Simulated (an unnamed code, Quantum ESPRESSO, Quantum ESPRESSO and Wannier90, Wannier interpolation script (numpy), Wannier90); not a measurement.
## Berry curvature and Hall response of free-standing triangular Ru monolayer, spacing 3.288 A

Aim: the intrinsic anomalous Hall and Nernst conductivities of free-standing triangular Ru monolayer, spacing 3.288 A, and how far they are converged.

Method: PBE, plane waves, spinors with spin–orbit coupling; Wannier interpolation, in Quantum ESPRESSO and Wannier90.

## Step 1: The structure

The cell holds 1 atom: 1 Ru. Its edges and angles: a = 3.288 Å, b = 3.288 Å, c = 14.000 Å, α = 90.0°, β = 90.0°, γ = 120.0°. model lattice. Vacuum lies along c.

 

## Step 2: SCF on spinors

Anomalous and spin Hall currents need spin–orbit coupling here, so the states are spinors from the start. The run fixes the density and the energy scale for the windows of the Wannier step. With the coupling on, the direction of the moments lowers the symmetry and decides which components may be finite.

Starting order: parallel moments, majority spin along (0.00, 0.00, 1.00).

scf.in reads:

```
&control
  calculation = 'scf', prefix = 'w', outdir = './tmp', pseudo_dir = './pseudo'
/
&system
  ibrav = 0, nat = 1, ntyp = 1
  ecutwfc = 85
  occupations = 'smearing', smearing = 'mp', degauss = 0.009996
  nbnd = 29
  noncolin = .true., lspinorb = .true.
  starting_magnetization(1) = 0.141, angle1(1) = 0.0000, angle2(1) = 0.0000
/
&electrons
  conv_thr = 1e-09, mixing_beta = 0.4, mixing_mode = 'plain', electron_maxstep = 100
/
CELL_PARAMETERS angstrom
 3.28800000 0.00000000 0.00000000
 -1.64400000 2.84749200 0.00000000
 0.00000000 0.00000000 14.00000000
ATOMIC_SPECIES
 Ru 1.0 Ru.upf
ATOMIC_POSITIONS crystal
 Ru 0.00000000 0.00000000 0.50000000
K_POINTS automatic
 7 7 1 0 0 0
```

Command:

```bash
$ OMP_NUM_THREADS=1 mpirun -n 2 pw.x -nk 2 -in scf.in > scf.out
```

The log of the run:

```text
[excerpt: banner, timings and solver notes left out]
Program PWSCF v.7.5 starts
     bravais-lattice index     =            0
     lattice parameter (alat)  =       6.2134  a.u.
     unit-cell volume          =     884.5430 (a.u.)^3
     number of atoms/cell      =            1
     number of atomic types    =            1
     number of electrons       =        16.00
     number of Kohn-Sham states=           29
     kinetic-energy cutoff     =      85.0000  Ry
     charge density cutoff     =     340.0000  Ry
     scf convergence threshold =      1.0E-09
     mixing beta               =       0.4000
     number of iterations used =            8  plain     mixing
     Exchange-correlation= PBE
                           (   1   4   3   4   0   0   0)
     Noncollinear calculation with spin-orbit
     celldm(1)=   6.213419  celldm(2)=   0.000000  celldm(3)=   0.000000
     celldm(4)=   0.000000  celldm(5)=   0.000000  celldm(6)=   0.000000
     crystal axes: (cart. coord. in units of alat)
               a(1) = (   1.000000   0.000000   0.000000 )
               a(2) = (  -0.500000   0.866026   0.000000 )
               a(3) = (   0.000000   0.000000   4.257908 )
     reciprocal axes: (cart. coord. in units 2 pi/alat)
               b(1) = (  1.000000  0.577350 -0.000000 )
               b(2) = (  0.000000  1.154700  0.000000 )
               b(3) = (  0.000000 -0.000000  0.234857 )
     PseudoPot. # 1 for Ru read from file:
     ./pseudo/Ru.upf
     Pseudo is Norm-conserving + core correction, Zval = 16.0
     Generated using ONCVPSP code by D. R. Hamann
     atomic species   valence    mass     pseudopotential
     Ru               16.00     1.00000     Ru( 1.00)
     24 Sym. Ops., with inversion, found
   Cartesian axes
     site n.     atom                  positions (alat units)
         1        Ru     tau(   1) = (   0.0000000   0.0000000   2.1289538  )
     number of k points=     8  Methfessel-Paxton smearing, width (Ry)=  0.0100
                       cart. coord. in units 2pi/alat
        k(    1) = (   0.0000000   0.0000000   0.0000000), wk =   0.0204082
        k(    2) = (   0.0000000   0.1649572   0.0000000), wk =   0.1224490
        k(    3) = (   0.0000000   0.3299144   0.0000000), wk =   0.1224490
        k(    4) = (   0.0000000   0.4948716   0.0000000), wk =   0.1224490
        k(    5) = (   0.1428571   0.2474358   0.0000000), wk =   0.1224490
        k(    6) = (   0.1428571   0.4123930   0.0000000), wk =   0.2448980
        k(    7) = (   0.1428571   0.5773502   0.0000000), wk =   0.1224490
        k(    8) = (   0.2857143   0.4948716   0.0000000), wk =   0.1224490
[... cut ...]
          k = 0.1429 0.2474 0.0000 ( 11697 PWs)   bands (ev):
   -74.5301 -72.6612 -46.3014 -46.1040 -43.2863 -42.7020 -42.0188 -41.4713
    -4.0234  -3.3952  -3.3920  -3.2684  -3.1647  -2.8191  -2.1844  -1.9652
    -1.6099  -1.0993  -0.8097  -0.6884   1.4053   2.1512   3.6488   3.7900
     4.9096   5.1244   5.3117   5.5093   8.4932
          k = 0.1429 0.4124 0.0000 ( 11713 PWs)   bands (ev):
   -74.5275 -72.6585 -46.3150 -46.1067 -43.3084 -42.7158 -42.0196 -41.4954
    -3.8468  -3.7110  -3.4117  -2.9960  -2.5789  -2.5550  -1.9546  -1.5355
    -1.0200  -0.8098  -0.6570   0.4702   3.0135   3.7692   5.1005   5.2495
     5.3864   6.1603   6.4130   6.6745   6.7660
          k = 0.1429 0.5774 0.0000 ( 11713 PWs)   bands (ev):
   -74.5263 -72.6572 -46.3210 -46.1080 -43.3183 -42.7219 -42.0199 -41.5060
    -3.9491  -3.8255  -3.3207  -3.0728  -2.6852  -2.1841  -2.0287  -1.1112
    -0.7773  -0.7310   1.4784   2.0215   2.3907   3.5156   4.4326   5.3694
     6.5683   6.8494   7.2989   7.3758   7.4349
          k = 0.2857 0.4949 0.0000 ( 11731 PWs)   bands (ev):
   -74.5261 -72.6569 -46.3224 -46.1083 -43.3208 -42.7231 -42.0201 -41.5091
    -3.6692  -3.4215  -3.3546  -3.3038  -2.7830  -2.0721  -1.8711  -1.6180
    -1.4182  -0.7236   1.6182   2.5244   4.0040   4.7096   4.8376   5.0596
     5.6365   5.6894   7.0145   7.1329   7.5523
     the Fermi energy is    -1.4744 ev
!    total energy              =    -201.84868862 Ry
     estimated scf accuracy    <          3.3E-10 Ry
     smearing contrib. (-TS)   =       0.00013913 Ry
     internal energy E=F+TS    =    -201.84882775 Ry
     The total energy is F=E-TS. E is the sum of the following terms:
     one-electron contribution =    -408.89832528 Ry
     hartree contribution      =     202.35745311 Ry
     xc contribution           =     -33.84078521 Ry
     ewald contribution        =      38.53282962 Ry
     total magnetization       =    -0.00     0.00     2.75 Bohr mag/cell
     absolute magnetization    =     2.81 Bohr mag/cell
     convergence has been achieved in  23 iterations
     XML data file, charge density, pseudopotentials, collected wavefunctions
     Called by init_run:
     Called by electrons:
     Called by c_bands:
     Called by *egterg:
     Called by h_psi:
                                        0.00s GPU  (     456 calls)
     General routines
     Parallel routines
=------------------------------------------------------------------------------=
   JOB DONE.
=------------------------------------------------------------------------------=
=------------------------------------------------------------------------------=
   JOB DONE.
=------------------------------------------------------------------------------=
```

The job ended after 98 s (2 MPI ranks of Arm Neoverse V2, shared host; 3.3 min of CPU time).

Numbers from this step:

```yaml
fermi_energy: -1.474 eV
magnetization: 0, 0, 2.75 μB
absolute_magnetization: 2.81 μB
```

Spin moment in the sphere by atom:

| atom | x (μB) | y (μB) | z (μB) | size |
| --- | --- | --- | --- | --- |
| Ru1 | 0.00 | 0.00 | 2.62 | 2.62 |

The run ends ferromagnetic, in the typed pattern.

## Step 3: Reference path

A path that lies mostly off the mesh serves as the test of the interpolation.

bands.in reads:

```
&control
  calculation = 'bands', prefix = 'w', outdir = './tmp', pseudo_dir = './pseudo', verbosity = 'low'
/
&system
  ibrav = 0, nat = 1, ntyp = 1
  ecutwfc = 85
  occupations = 'smearing', smearing = 'mp', degauss = 0.009996
  nbnd = 29
  noncolin = .true., lspinorb = .true.
  starting_magnetization(1) = 0.141, angle1(1) = 0.0000, angle2(1) = 0.0000
/
&electrons
  conv_thr = 1e-09, mixing_beta = 0.4, mixing_mode = 'plain', electron_maxstep = 100, diago_full_acc = .true.
/
CELL_PARAMETERS angstrom
 3.28800000 0.00000000 0.00000000
 -1.64400000 2.84749200 0.00000000
 0.00000000 0.00000000 14.00000000
ATOMIC_SPECIES
 Ru 1.0 Ru.upf
ATOMIC_POSITIONS crystal
 Ru 0.00000000 0.00000000 0.50000000
K_POINTS crystal_b
4
 0.00000000 0.00000000 0.00000000 10
 0.49999997 0.00000004 0.00000000 10
 0.33333331 0.33333340 0.00000000 10
 0.00000000 0.00000000 0.00000000 10
```

Command:

```bash
$ OMP_NUM_THREADS=1 mpirun -n 2 pw.x -nk 2 -in bands.in > bands.out
```

The log of the run:

```text
[excerpt: banner, timings and solver notes left out]
[banner, memory and clock lines left out]
     bravais-lattice index     =            0
     lattice parameter (alat)  =       6.2134  a.u.
     unit-cell volume          =     884.5430 (a.u.)^3
     number of atoms/cell      =            1
     number of atomic types    =            1
     number of electrons       =        16.00
     number of Kohn-Sham states=           29
     kinetic-energy cutoff     =      85.0000  Ry
     charge density cutoff     =     340.0000  Ry
     Exchange-correlation= PBE
[...]
-1.4216  -1.3891  -0.7949  -0.6015  -0.0862   0.5306   2.6073   2.7601
     3.7596   3.9272   4.3050   4.5388   7.3358
          k = 0.0000 0.0000 0.0000 ( 11591 PWs)   bands (ev):
   -74.5334 -72.6649 -46.2839 -46.1005 -43.2573 -42.6841 -42.0177 -41.4399
    -4.9942  -4.4300  -3.7199  -3.1863  -2.9090  -2.7623  -2.5996  -1.6448
    -1.4423  -1.4003  -0.7016  -0.5480  -0.1990   0.3562   2.5475   2.7011
     3.6914   3.8549   4.2475   4.4835   7.2667
     XML data file, pseudopotentials, collected wavefunctions
                                        0.00s GPU  (     874 calls)
                                        0.00s GPU  (     874 calls)
```

Wall time 1.9 min (2 MPI ranks).

## Step 4: States on the Wannier mesh

This interface needs every point of a uniform mesh, without symmetry, and many empty states for the outer window.

nscf.in reads:

```
&control
  calculation = 'nscf', prefix = 'w', outdir = './tmp', pseudo_dir = './pseudo', verbosity = 'low'
/
&system
  ibrav = 0, nat = 1, ntyp = 1
  ecutwfc = 85
  occupations = 'smearing', smearing = 'mp', degauss = 0.009996
  nbnd = 89
  noncolin = .true., lspinorb = .true.
  starting_magnetization(1) = 0.141, angle1(1) = 0.0000, angle2(1) = 0.0000
  nosym = .true., noinv = .true.
/
&electrons
  conv_thr = 1e-09, mixing_beta = 0.4, mixing_mode = 'plain', electron_maxstep = 100, diago_full_acc = .true.
/
CELL_PARAMETERS angstrom
 3.28800000 0.00000000 0.00000000
 -1.64400000 2.84749200 0.00000000
 0.00000000 0.00000000 14.00000000
ATOMIC_SPECIES
 Ru 1.0 Ru.upf
ATOMIC_POSITIONS crystal
 Ru 0.00000000 0.00000000 0.50000000
K_POINTS crystal
25
 0.0000000000 0.0000000000 0.0000000000 0.04000000
 0.0000000000 0.2000000000 0.0000000000 0.04000000
 0.0000000000 0.4000000000 0.0000000000 0.04000000
 ... (the rest of the uniform mesh)
```

Command:

```bash
$ OMP_NUM_THREADS=1 mpirun -n 2 pw.x -nk 2 -in nscf.in > nscf.out
```

The log of the run:

```text
[excerpt: banner, timings and solver notes left out]
[banner, memory and clock lines left out]
     bravais-lattice index     =            0
     lattice parameter (alat)  =       6.2134  a.u.
     unit-cell volume          =     884.5430 (a.u.)^3
     number of atoms/cell      =            1
     number of atomic types    =            1
     number of electrons       =        16.00
     number of Kohn-Sham states=           89
     kinetic-energy cutoff     =      85.0000  Ry
     charge density cutoff     =     340.0000  Ry
[...]
16.9838  17.0020  17.0864  17.1998  17.2394  17.3523  17.6311  17.6716
    17.7392  18.2058  19.6122  19.7118  20.2324  20.2737  20.8919  21.2821
    21.3393  21.5518  21.8879  22.0307  22.1278  22.2046  22.6866  22.8089
    22.8214  22.8647  23.0898  23.0973  23.1227  23.2452  23.6470  23.8170
    24.2633
     the Fermi energy is    -1.2704 ev
     (compare with:    -1.4744 eV, computed in scf)
     XML data file, pseudopotentials, collected wavefunctions
                                        0.00s GPU  (     846 calls)
                                        0.00s GPU  (     846 calls)
```

Wall time 7.6 min (2 MPI ranks); 15 min of CPU time.

## Step 5: Overlaps, projections and spin matrices

Overlaps between neighbouring points give spreads and the position operator; the spin matrices serve the spin current.

pw2wan.in reads:

```
&inputpp
  outdir = './tmp', prefix = 'w', seedname = 'w'
  write_mmn = .true., write_amn = .true., write_spn = .true., spn_formatted = .true.
/
```

Command:

```bash
$ OMP_NUM_THREADS=1 mpirun -n 2 pw2wannier90.x -in pw2wan.in > pw2wannier90.out
```

The log of the run:

```text
[excerpt: banner, timings and solver notes left out]
[banner, memory and clock lines left out]
     Reading nscf_save data
     ./tmp/w.save/
     IMPORTANT: XC functional enforced from input :
     Exchange-correlation= PBE
                           (   1   4   3   4   0   0   0)
     Any further DFT definition will be discarded
     Please, verify this is what you really want
     Reading collected, re-writing distributed wavefunctions
      Spin CASE ( non-collinear )
  Wannier mode is: standalone
  -----------------
  *** Reading nnkp
  -----------------
[...]
0.000000    0.000000    2.128954  1  1  1    1.000000
[... cut ...]
  *** Compute  A projections
  Number of local k points =       25
  AMN calculated
  ---------------
  *** Compute  M
  ---------------
  Number of local k points =       25
  MMN calculated
  ------------------
  *** Compute  Spin
  ------------------
  Number of local k points =       25
  SPIN calculated
  *** Orbital terms are not computed
  *** SHC terms are not computed
  ----------------
  *** Write bands
  ----------------
  *** Plot info is not printed
  *** Parity info is not printed
  ------------
  *** Stop pp
  ------------
     Internal routines:
     Internal routines:
```

The job ended after 61 s (2 MPI ranks; 2 min of CPU time).

## Step 6: Wannier90

The subspace is chosen for smoothness across the zone with the frozen states kept; with no localisation steps the functions are the projections of the trial orbitals on that subspace.

w.win reads:

```
num_wann = 18
num_bands = 81
exclude_bands = 1-8
dis_win_max = 22.73
dis_froz_max = 1.53
dis_num_iter = 100
dis_conv_tol = 1e-7
dis_mix_ratio = 0.8
num_iter = 0
conv_tol = 1e-6
conv_window = 4
num_print_cycles = 50
guiding_centres = true
spinors = true
spn_formatted = true
write_u_matrices = true
begin projections
f=0.000000,0.000000,0.500000:s;p;d
end projections
begin unit_cell_cart
ang
 3.28800000 0.00000000 0.00000000
 -1.64400000 2.84749200 0.00000000
 0.00000000 0.00000000 14.00000000
end unit_cell_cart
begin atoms_frac
Ru 0.00000000 0.00000000 0.50000000
end atoms_frac
mp_grid = 5 5 1
begin kpoints
 0.0000000000 0.0000000000 0.0000000000
 0.0000000000 0.2000000000 0.0000000000
 0.0000000000 0.4000000000 0.0000000000
 ... (the rest of the uniform mesh)
end kpoints
```

Command:

```bash
$ OMP_NUM_THREADS=1 mpirun -n 2 wannier90.x w > wannier90.out
```

The log of the run:

```text
[excerpt: banners, tables of k-points and intermediate centres left out]
                                    SYSTEM
                                    ------
                              Lattice Vectors (Ang)
                    a_1     3.288000   0.000000   0.000000
                    a_2    -1.644000   2.847492   0.000000
                    a_3     0.000000   0.000000  14.000000
                   Unit Cell Volume:     131.07575  (Ang^3)
                        Reciprocal-Space Vectors (Ang^-1)
                    b_1     1.910944   1.103284  -0.000000
                    b_2     0.000000   2.206568   0.000000
                    b_3     0.000000  -0.000000   0.448799
 *----------------------------------------------------------------------------*
 |   Site       Fractional Coordinate          Cartesian Coordinate (Ang)     |
 +----------------------------------------------------------------------------+
 | ru   1   0.00000   0.00000   0.50000   |    0.00000   0.00000   7.00000    |
 *----------------------------------------------------------------------------*
                                ------------
                                K-POINT GRID
                                ------------
             Grid size =  5 x  5 x  1      Total points =   25
 *---------------------------------- MAIN ------------------------------------*
 |  Number of Wannier Functions               :                18             |
 |  Number of Objective Wannier Functions     :                18             |
 |  Number of input Bloch states              :                81             |
 |  Output verbosity (1=low, 5=high)          :                 1             |
[... cut ...]
 |  Iter     Omega_I(i-1)      Omega_I(i)      Delta (frac.)    Time   |<-- DIS
 +---------------------------------------------------------------------+<-- DIS
[... further iterations ...]
             <<<      Delta < 1.000E-07  over  3 iterations     >>>
             <<< Disentanglement convergence criteria satisfied >>>
        Final Omega_I    19.45725954 (Ang^2)
 +----------------------------------------------------------------------------+
 Writing checkpoint file w.chk... done
 *------------------------------- WANNIERISE ---------------------------------*
[... further iterations ...]
 | Iter  Delta Spread     RMS Gradient      Spread (Ang^2)  |<-- CONV
 +--------------------------------------------------------------------+<-- CONV
 Initial State
      0     0.320E+02     0.0000000000       32.0138933393  <-- CONV
 Final State
  WF centre and spread    1  ( -0.000000,  0.000000,  7.000000 )     2.47654192
  WF centre and spread    2  (  0.000000,  0.000000,  7.000000 )     2.54756597
  WF centre and spread    3  (  0.000000, -0.000000,  7.000000 )     3.45293519
  WF centre and spread    4  ( -0.000000, -0.000000,  7.000000 )     2.90537783
  WF centre and spread    5  ( -0.000000, -0.000000,  7.000000 )     2.79603017
  WF centre and spread    6  (  0.000000,  0.000000,  7.000000 )     2.91127425
  WF centre and spread    7  ( -0.000000,  0.000000,  7.000000 )     2.79603034
  WF centre and spread    8  ( -0.000000,  0.000000,  7.000000 )     2.91127438
  WF centre and spread    9  ( -0.000000,  0.000000,  7.000000 )     0.87931776
  WF centre and spread   10  (  0.000000,  0.000000,  7.000000 )     1.00321083
  WF centre and spread   11  (  0.000000, -0.000000,  7.000000 )     0.91701744
  WF centre and spread   12  (  0.000000, -0.000000,  7.000000 )     1.01954118
  WF centre and spread   13  (  0.000000, -0.000000,  7.000000 )     0.91701747
  WF centre and spread   14  ( -0.000000,  0.000000,  7.000000 )     1.01954129
  WF centre and spread   15  ( -0.000000, -0.000000,  7.000000 )     0.84232586
  WF centre and spread   16  (  0.000000,  0.000000,  7.000000 )     0.88828276
  WF centre and spread   17  (  0.000000,  0.000000,  7.000000 )     0.84232589
  WF centre and spread   18  (  0.000000,  0.000000,  7.000000 )     0.88828282
  Sum of centres and spreads ( -0.000000,  0.000000,126.000000 )    32.01389334
         Spreads (Ang^2)       Omega I      =    19.457259543
        ================       Omega D      =     0.000093989
                               Omega OD     =    12.556539807
    Final Spread (Ang^2)       Omega Total  =    32.013893339
 Writing checkpoint file w.chk... done
 *---------------------------------------------------------------------------*
 |                               PLOTTING                                    |
 *---------------------------------------------------------------------------*
 All done: wannier90 exiting
```

Read from the output:

```
gauge-invariant spread : 19.46 Å²
diagonal spread        : 9.40e-5 Å²
off-diagonal spread    : 12.56 Å²
total spread           : 32.01 Å²
```

(Part 1 of 3 ends here.)

[Logs and program files are shortened in this print: banners, set-up blocks, solver, clock and traceback lines can be left out without a mark of their own.]

[Logs are printed without paths, hosts, clocks, repeated set-up lines and the standing remarks that a program may print on its own settings, such as how far it seeks lower states.]

[Hosts, paths, dates, database ids (printed as entryN), source tags and the programs' standing remarks are cut or masked in the printed files.]

[Where a cell is said to come from a database of computed structures, the database is the Materials Project.]

[Lattice constants of own cells that a recipe calls measured were typed without a cited source.]
